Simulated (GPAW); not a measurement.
Entries from a set of simulations; values are calculated unless marked as measured.

```
A 4-layer slab of Al(100) in an electric field
1.0
     2.86378    0.00000    0.00000
     0.00000    2.86378    0.00000
     0.00000    0.00000   20.07500
Al
4
Direct
  0.50000 0.50000 0.34869
  0.00000 0.00000 0.44956
  0.50000 0.50000 0.55198
  0.00000 0.00000 0.65682
# method: GPAW, PAW setups; slab in vacuum (and 1 further level or step)
# program: GPAW 26.7.0
# settings of one run: mode pw, cutoff 400 eV, PBE, k mesh (11, 11), fermi-dirac smearing, smearing width 0.1 eV, nbands 140, dipole on, probe 4.8 Å
# cost: 10 runs, 6.6 min in all on 1 thread of Arm Neoverse V2, shared host (the runs of this entry)
# notes: The slab is only 6.2 Å thick between its outer nuclei, so the values belong to this film more than to the surface of the bulk metal. The in-plane lattice was kept as typed, which isn’t the functional’s own and leaves some strain; spin-orbit coupling and temperature are left out.
# work function, upper and lower face: 4.258 and 4.285 eV
# dipole along the normal: 0.00122 e Å
# induced dipole per field: 0.431 e Å per V/Å
# out-of-plane polarisability per area, α/(ε0 A): 9.51 Å
```

[Logs are printed without paths, hosts, clocks, repeated set-up lines and the standing remarks that a program may print on its own settings, such as how far it seeks lower states.]

[Hosts, paths, dates, database ids (printed as entryN), source tags and the programs' standing remarks are cut or masked in the printed files.]
